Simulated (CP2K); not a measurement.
# Inner-shell spectrum of formylketene

Wanted: line positions and strengths at the C K and O K edges of formylketene.

Program: CP2K 2026.2. Level of theory: linear-response TDDFT with core-valence separation, all-electron GAPW. Results are calculated unless marked as measured.

### 1. Starting point

Bond lengths: O1–C2 1.175 Å, C2–C3 1.295 Å, C3–C4 1.466 Å, C4–O5 1.223 Å, C3–H6 1.079 Å, C4–H7 1.103 Å. Angles: O1–C2–C3 177.3°, C2–C3–C4 121.1°, C2–C3–H6 120.8°, C4–C3–H6 118.1°, C3–C4–O5 123.9°, C3–C4–H7 114.5°, O5–C4–H7 121.6°.

### 2. Relaxing the start structure

The start structure is a rough guess, built from the bonding pattern.

run.inp

```
&GLOBAL
  PROJECT mol
  RUN_TYPE GEO_OPT
  PRINT_LEVEL LOW
  PREFERRED_DIAG_LIBRARY SCALAPACK
&END GLOBAL
&MOTION
  &GEO_OPT
    OPTIMIZER BFGS
    MAX_ITER 60
    MAX_FORCE 6.0E-4
    MAX_DR 6.0E-3
    RMS_DR 3.0E-3
  &END GEO_OPT
&END MOTION
&FORCE_EVAL
  &DFT
    BASIS_SET_FILE_NAME BASIS_MOLOPT_UZH
    POTENTIAL_FILE_NAME POTENTIAL_UZH
    CHARGE 0
    &MGRID
      CUTOFF 320
      REL_CUTOFF 40
    &END MGRID
    &SCF
      EPS_SCF 1.0E-6
      MAX_SCF 60
    &END SCF
    &XC
      &XC_FUNCTIONAL PBE
      &END XC_FUNCTIONAL
    &END XC
  &END DFT
  &SUBSYS
    &CELL
      ABC 11 11 11
      PERIODIC XYZ
    &END CELL
    &TOPOLOGY
      &CENTER_COORDINATES
      &END CENTER_COORDINATES
    &END TOPOLOGY
    &COORD
      O     2.139800   -0.378700   -1.213600
      C     1.253500   -0.062300   -0.509300
      C     0.316500    0.321400    0.297400
      C    -1.057500   -0.168700    0.150200
      O    -1.411900   -0.952500   -0.718500
      H     0.527200    1.013000    1.098800
      H    -1.767500    0.227700    0.895000
    &END COORD
    &KIND O
      BASIS_SET TZV2P-MOLOPT-PBE-GTH-q6
      POTENTIAL GTH-PBE-q6
    &END KIND
    &KIND C
      BASIS_SET TZV2P-MOLOPT-PBE-GTH-q4
      POTENTIAL GTH-PBE-q4
    &END KIND
    &KIND H
      BASIS_SET TZV2P-MOLOPT-PBE-GTH-q1
      POTENTIAL GTH-PBE-q1
    &END KIND
  &END SUBSYS
&END FORCE_EVAL
```

Command:

```bash
OMP_NUM_THREADS=2 cp2k.psmp -i run.inp -o run.out
```

Numbers of over 12 decimals in the logs are rounded to 6 here.

Output:

```text
 [... set-up and first SCF ...]
    16 DIIS/Diag.  0.60E-06    0.8     0.00000095       -50.2495251151 -8.64E-12
  *** SCF run converged in    16 steps ***
  Electronic density on regular grids:        -26.0000001021       -0.0000001021
  Core density on regular grids:               25.9999999986       -0.0000000014
  Total charge density on r-space grids:       -0.0000001035
  Total charge density g-space grids:          -0.0000001035
  Overlap energy of the core charge distribution:               4.26296e-06
[...]
Total charge density on r-space grids:        0.0000001807
  Total charge density g-space grids:           0.0000001807
  Overlap energy of the core charge distribution:               3.17295e-06
  Self energy of the core charge distribution:               -125.891092
  Core Hamiltonian energy:                                     36.935349
  Hartree energy:                                              51.499915
  Exchange-correlation energy:                                -12.797139
  Total energy:                                               -50.252964
 ENERGY| Total FORCE_EVAL ( QS ) energy [hartree]            -50.252964
```

It took 4 min on 2 threads of Arm Neoverse V1, shared host; peak memory 0.74 GiB; 6.7 min of CPU time.

The optimisation converged. Bond lengths (Å): O1–C2 1.166, C2–C3 1.333, C3–C4 1.470, C4–O5 1.226, C–H 1.088 to 1.114.

### 3. C K edge, PBEh(45%), aug-cc-pVDZ

One atom of each bonding pattern is excited: C2 (bonded to C and O), C3 (bonded to 2 C and H) and C4 (bonded to C, O and H).

run.inp

```
&GLOBAL
  PROJECT mol
  RUN_TYPE ENERGY
  PRINT_LEVEL LOW
  PREFERRED_DIAG_LIBRARY SCALAPACK
&END GLOBAL
&FORCE_EVAL
  &DFT
    BASIS_SET_FILE_NAME EMSL_BASIS_SETS
    POTENTIAL_FILE_NAME POTENTIAL
    AUTO_BASIS RI_XAS MEDIUM
    CHARGE 0
    &MGRID
      CUTOFF 300
      REL_CUTOFF 50
      NGRIDS 5
    &END MGRID
    &QS
      METHOD GAPW
    &END QS
    &POISSON
      PERIODIC NONE
      PSOLVER WAVELET
    &END POISSON
    &SCF
      SCF_GUESS ATOMIC
      EPS_SCF 1.0E-07
      MAX_SCF 60
    &END SCF
    &XC
      &XC_FUNCTIONAL
        &HYB_GGA_XC_PBEH
          _BETA 0.45
        &END HYB_GGA_XC_PBEH
      &END XC_FUNCTIONAL
      &HF
        FRACTION 0.45
        &MEMORY
          MAX_MEMORY 4800
        &END MEMORY
      &END HF
    &END XC
    &XAS_TDP
      &DONOR_STATES
        DEFINE_EXCITED BY_INDEX
        ATOM_LIST 2 3 4
        STATE_TYPES 1s 1s 1s
        N_SEARCH 5
        LOCALIZE
      &END DONOR_STATES
      TAMM_DANCOFF T
      N_EXCITED 30
      GRID C 150 200
      &KERNEL
        RI_REGION 3
        &XC_FUNCTIONAL
          &HYB_GGA_XC_PBEH
            _BETA 0.45
          &END HYB_GGA_XC_PBEH
        &END XC_FUNCTIONAL
        &EXACT_EXCHANGE
          FRACTION 0.45
        &END EXACT_EXCHANGE
      &END KERNEL
    &END XAS_TDP
    &LOCALIZE
    &END LOCALIZE
  &END DFT
  &SUBSYS
    &CELL
      ABC 12 12 12
      PERIODIC NONE
    &END CELL
    &TOPOLOGY
      &CENTER_COORDINATES
      &END CENTER_COORDINATES
    &END TOPOLOGY
    &COORD
      O     2.122516   -0.416816   -1.246868
      C     1.292296   -0.054697   -0.512071
      C     0.310359    0.329075    0.303891
      C    -1.062766   -0.172447    0.148132
      O    -1.452361   -0.967808   -0.699517
      H     0.549515    1.031539    1.099684
      H    -1.759559    0.251154    0.906749
    &END COORD
    &KIND O
      BASIS_SET aug-cc-pVDZ
      POTENTIAL ALL
    &END KIND
    &KIND C
      BASIS_SET aug-cc-pVDZ
      POTENTIAL ALL
    &END KIND
    &KIND H
      BASIS_SET aug-cc-pVDZ
      POTENTIAL ALL
    &END KIND
  &END SUBSYS
&END FORCE_EVAL
```

Output:

```text
[banner, memory and clock lines left out]
 [... set-up lines ...]
 [... banner ...]
 TOTAL NUMBERS AND MAXIMUM NUMBERS
  Total number of            - Atomic kinds:                                   3
                             - Atoms:                                          7
                             - Shell sets:                                    50
                             - Shells:                                        55
                             - Primitive Cartesian functions:                 99
                             - Cartesian basis functions:                    143
                             - Spherical basis functions:                    133
  Maximum angular momentum of the orbital basis functions:                     2
 SCF PARAMETERS         Density guess:                                    ATOMIC
                        max_scf:                                              60
                        max_scf_history:                                       0
                        max_diis:                                              4
                        eps_scf:                                        1.00E-07
                        eps_scf_history:                                0.00E+00
                        eps_diis:                                       1.00E-01
                        eps_eigval:                                     1.00E-05
                        level_shift [a.u.]:                             0.000000
                        Mixing method:                           DIRECT_P_MIXING
                        No outer SCF
 Extrapolation method: initial_guess
 Number of electrons:                                                         36
 Number of occupied orbitals:                                                 18
 Number of molecular orbitals:                                                18
 Number of orbital functions:                                                133
 Number of independent orbital functions:                                    133
 SCF WAVEFUNCTION OPTIMIZATION
  Step     Update method      Time    Convergence         Total energy    Change
     1 P_Mix/Diag. 0.40E+00    6.7     0.53513638      -266.7489755959 -2.67E+02
     2 P_Mix/Diag. 0.40E+00    2.0     0.38817735      -266.1699340691  5.79E-01
     3 P_Mix/Diag. 0.40E+00    2.0     0.15932619      -265.9146204540  2.55E-01
     4 P_Mix/Diag. 0.40E+00    2.0     0.10110148      -265.7959160159  1.19E-01
     5 P_Mix/Diag. 0.40E+00    1.9     0.06397459      -265.7375141430  5.84E-02
     6 DIIS/Diag.  0.41E-02    1.9     0.05844946      -265.7072580954  3.03E-02
     7 DIIS/Diag.  0.14E-02    1.9     0.00093075      -265.6691549697  3.81E-02
     8 DIIS/Diag.  0.12E-02    1.9     0.00545776      -265.6691622926 -7.32E-06
     9 DIIS/Diag.  0.17E-02    1.9     0.00328773      -265.6691688504 -6.56E-06
    10 DIIS/Diag.  0.45E-03    1.9     0.00121651      -265.6691711435 -2.29E-06
    11 DIIS/Diag.  0.75E-04    2.0     0.00003756      -265.6691714968 -3.53E-07
    12 DIIS/Diag.  0.51E-04    1.9     0.00002683      -265.6691715044 -7.63E-09
    13 DIIS/Diag.  0.42E-04    1.9     0.00001290      -265.6691715049 -4.65E-10
    14 DIIS/Diag.  0.65E-05    1.9     0.00000702      -265.6691715057 -8.01E-10
    15 DIIS/Diag.  0.34E-05    1.9     0.00000180      -265.6691715057 -3.79E-11
    16 DIIS/Diag.  0.15E-05    1.9     0.00000104      -265.6691715057 -7.50E-12
    17 DIIS/Diag.  0.59E-06    1.9     0.00000038      -265.6691715057 -3.18E-12
    18 DIIS/Diag.  0.68E-06    1.9     0.00000033      -265.6691715057 -1.71E-13
    19 DIIS/Diag.  0.31E-06    1.9     0.00000012      -265.6691715057 -1.14E-13
    20 DIIS/Diag.  0.10E-06    1.9     0.00000011      -265.6691715057 -4.55E-13
    21 DIIS/Diag.  0.43E-07    1.9     0.00000002      -265.6691715057  2.84E-13
  *** SCF run converged in    21 steps ***
  Electronic density on regular grids:        -26.7462527262        9.2537472738
  Core density on regular grids:               36.0000000000       -0.0000000000
  Hard and soft densities (Lebedev):         -170.3578088762     -161.1040609678
  Total Rho_soft + Rho1_hard - Rho1_soft      -36.0000006346
  Total charge density (r-space):              -0.0000006346
  Total Rho_soft + Rho0_soft (g-space):        -0.0000006997
  Overlap energy of the core charge distribution:               1.31805e-05
  Self energy of the core charge distribution:               -235.979428
  Core Hamiltonian energy:                                    -34.377516
  Hartree energy:                                              79.298852
  Exchange-correlation energy:                                 -7.831593
  Hartree-Fock Exchange energy:                               -14.659873
  GAPW| Exc from hard and soft atomic rho1:                   -11.279052
  GAPW| local Eh = 1 center integrals:                        -40.840573
  Total energy:                                              -265.669172
  !===========================================================================!
  !                              XAS TDP                                      !
  !    Starting TDDFPT driven X-rays absorption spectroscopy calculations     !
  !===========================================================================!
  # Create and initialize the XAS_TDP environment
 LOCALIZE| The spread relative to a set of orbitals is computed
 LOCALIZE| Orbitals to be localized: Those with index between          1 and        5
 LOCALIZE| Spread defined by the Berry phase operator
 LOCALIZE| Optimal unitary transformation generated by Jacobi algorithm
  XAS_TDP| Reference calculation: Restricted Closed-Shell Kohn-Sham
  XAS_TDP| Tamm-Dancoff Approximation (TDA): On
  XAS_TDP| Transition Dipole Representation: VELOCITY
  XAS_TDP| EPS_PGF_XAS: 1.0E-05 (= EPS_PGF_ORB)
  XAS_TDP| EPS_FILTER: 1.0E-10
  XAS_TDP| Radial Grid(s) Info: Kind,  na,  nr
                                   C, 150, 200
  XAS_TDP| RI Region's Radius:  3.00 Ang
  XAS_TDP| XC Kernel Functional(s) used for the kernel:
 [... set-up lines ...]
  XAS_TDP| Exact Exchange Kernel: Yes
  EXACT_EXCHANGE| Scale: 0.450
  EXACT_EXCHANGE| Potential : Coulomb
  EXACT_EXCHANGE| EPS_SCREENING: 1.0E-08
  XAS_TDP| Overlap matrix occupation:  1.00
  # Localizing core orbitals for better identification
    Spread Functional     sum_in -w_i ln(|z_in|^2)    sum_in w_i(1-|z_in|^2)
                          sum_in w_i(1-|z_in|^2)/n
    Initial Spread (Berry) :                 0.4025638983        0.4021183570
                                             0.0804236714
    Localization by iterative Jacobi rotation
    Localization  for spin   1 converged in      2 iterations
    Spread Functional     sum_in -w_i ln(|z_in|^2)    sum_in w_i(1-|z_in|^2)
                          sum_in w_i(1-|z_in|^2)/n
    Total Spread (Berry) :                   0.4022344868        0.4017897752
                                             0.0803579550
  # Diagonalize localized MOs wrt the KS matrix in the subspace of each excited
    atom for better donor state identification.
  # Assign the relevant subset of the    5  lowest energy MOs to excited atoms
                    Associated    Associated        Distance to   MO spread (Ang^2)
  Spin  MO index    atom index     atom kind    MO center (Ang)   -w_i ln(|z_ij|^2)
     1         3             2             C          1.560E-04           2.756E-02
     1         4             4             C          7.612E-05           2.755E-02
     1         5             3             C          1.137E-04           2.758E-02
  # Integrating the xc kernel on the atomic grids ...
      Excited atom, natoms in RI_REGION:
                 2                    6
                 3                    7
                 4                    6
  # Computing the RI 3-center Coulomb integrals ...
  # Computing the RI 3-center Exchange integrals for batch    1(/   2) of 2 atoms of kind: C
  # Start of calculations for donor state of type 1s for atom   3 of kind C
    The following localized MO(s) have been associated with the donor state(s)
    based on the overlap with the components of a minimal STO basis:
                                             Spin   MO index     overlap(sum)
                                                1          5          0.99053
    The next best overlap for spin 1 is 0.00000 for MO with index    1
    Mulliken population analysis retricted to the associated MO(s) yields:
                                                  Spin  MO index     charge
                                                     1         5      0.990
    Calculations done:
    First singlet XAS excitation energy (eV):                281.942254
  # Start of calculations for donor state of type 1s for atom   4 of kind C
    The following localized MO(s) have been associated with the donor state(s)
    based on the overlap with the components of a minimal STO basis:
                                             Spin   MO index     overlap(sum)
                                                1          4          0.99385
    The next best overlap for spin 1 is 0.00000 for MO with index    1
    Mulliken population analysis retricted to the associated MO(s) yields:
                                                  Spin  MO index     charge
                                                     1         4      0.994
    Calculations done:
    First singlet XAS excitation energy (eV):                282.046807
  # Computing the RI 3-center Exchange integrals for batch    2(/   2) of 1 atoms of kind: C
  # Start of calculations for donor state of type 1s for atom   2 of kind C
    The following localized MO(s) have been associated with the donor state(s)
    based on the overlap with the components of a minimal STO basis:
                                             Spin   MO index     overlap(sum)
                                                1          3          1.00039
    The next best overlap for spin 1 is 0.00000 for MO with index    1
    Mulliken population analysis retricted to the associated MO(s) yields:
                                                  Spin  MO index     charge
                                                     1         3      1.001
    Calculations done:
    First singlet XAS excitation energy (eV):                282.467085
  !===========================================================================!
  !     End of TDDFPT driven X-rays absorption spectroscopy calculations      !
  !===========================================================================!
 ENERGY| Total FORCE_EVAL ( QS ) energy [hartree]           -265.669172
```

Wall time 58 s (2 threads); peak memory 1.3 GiB; 98 s of CPU time.

133 basis functions. The leading line of an atom is its first one with 35 % of the strongest within 2.5 eV of its lowest line over the strength cut. The first lines with a strength over 0.0015, states within 0.01 eV together:

```tsv
atom	energy (eV)	states	strength, one atom
C2 (bonded to C and O)	282.47	1	0.0755
	284.42	1	0.0655
	289.68	1	0.0120
	290.19	1	0.0017
	294.33	1	0.0028
	295.10	1	0.0042
	295.85	1	0.0029
C3 (bonded to 2 C and H)	282.40	1	0.0055
	284.65	1	0.0079
	284.74	1	0.0440
	285.78	1	0.0138
	286.21	1	0.0038
	286.50	1	0.0020
	287.07	1	0.0103
C4 (bonded to C, O and H)	282.05	1	0.0644
	285.03	1	0.0091
	286.92	1	0.0183
	287.73	1	0.0041
	288.16	1	0.0119
	289.27	1	0.0044
	289.76	1	0.0090
```

On this uncorrected scale the thresholds (GW2X ionisation energy less its shift, from the run below) lie at C2 290.8, C3 287.1 and C4 289.1 eV; lines above them are discretised continuum.

Broadened with Gaussians of full width 0.5 eV, alike atoms added (oscillator strength per eV; rows of zeros left out):

```tsv
E (eV)	sum	C2	C3	C4
281.50	0.004	0.000	0.000	0.004
281.75	0.047	0.000	0.001	0.045
282.00	0.133	0.013	0.002	0.118
282.25	0.169	0.084	0.008	0.077
282.50	0.162	0.140	0.009	0.012
282.75	0.062	0.058	0.003	0.001
283.00	0.006	0.006	0.000	0.000
283.75	0.001	0.001	0.000	0.000
284.00	0.017	0.017	0.000	0.000
284.25	0.096	0.088	0.008	0.000
284.50	0.170	0.115	0.054	0.001
284.75	0.141	0.038	0.096	0.007
285.00	0.064	0.003	0.044	0.017
285.25	0.016	0.000	0.006	0.010
285.50	0.013	0.000	0.011	0.001
285.75	0.026	0.000	0.026	0.000
286.00	0.020	0.000	0.020	0.000
286.25	0.011	0.000	0.011	0.000
286.50	0.012	0.000	0.007	0.005
286.75	0.033	0.000	0.008	0.025
287.00	0.054	0.000	0.021	0.032
287.25	0.034	0.000	0.023	0.011
287.50	0.016	0.000	0.010	0.005
287.75	0.017	0.000	0.006	0.011
288.00	0.033	0.000	0.012	0.021
288.25	0.049	0.001	0.025	0.023
288.50	0.038	0.001	0.030	0.008
288.75	0.020	0.000	0.019	0.001
289.00	0.014	0.000	0.010	0.005
289.25	0.015	0.003	0.002	0.010
289.50	0.032	0.016	0.001	0.014
289.75	0.051	0.023	0.005	0.023
290.00	0.035	0.010	0.009	0.016
290.25	0.017	0.004	0.005	0.007
290.50	0.011	0.001	0.006	0.004
290.75	0.017	0.001	0.014	0.001
291.00	0.016	0.003	0.013	0.001
291.25	0.014	0.004	0.007	0.003
291.50	0.041	0.003	0.031	0.006
291.75	0.068	0.002	0.059	0.006
292.00	0.041	0.001	0.035	0.005
292.25	0.023	0.002	0.016	0.006
292.50	0.041	0.002	0.015	0.024
292.75	0.066	0.002	0.014	0.049
293.00	0.047	0.002	0.016	0.030
293.25	0.018	0.001	0.012	0.005
293.50	0.018	0.001	0.016	0.001
293.75	0.015	0.001	0.012	0.003
294.00	0.015	0.002	0.009	0.004
```

(Part 1 of 3 ends here.)

[Banner, clock and machine lines of the logs are left out without a mark of their own.]

[Logs are printed without paths, hosts, clocks, repeated set-up lines and the standing remarks that a program may print on its own settings, such as how far it seeks lower states.]

[Hosts, paths, dates, database ids (printed as entryN), source tags and the programs' standing remarks are cut or masked in the printed files.]
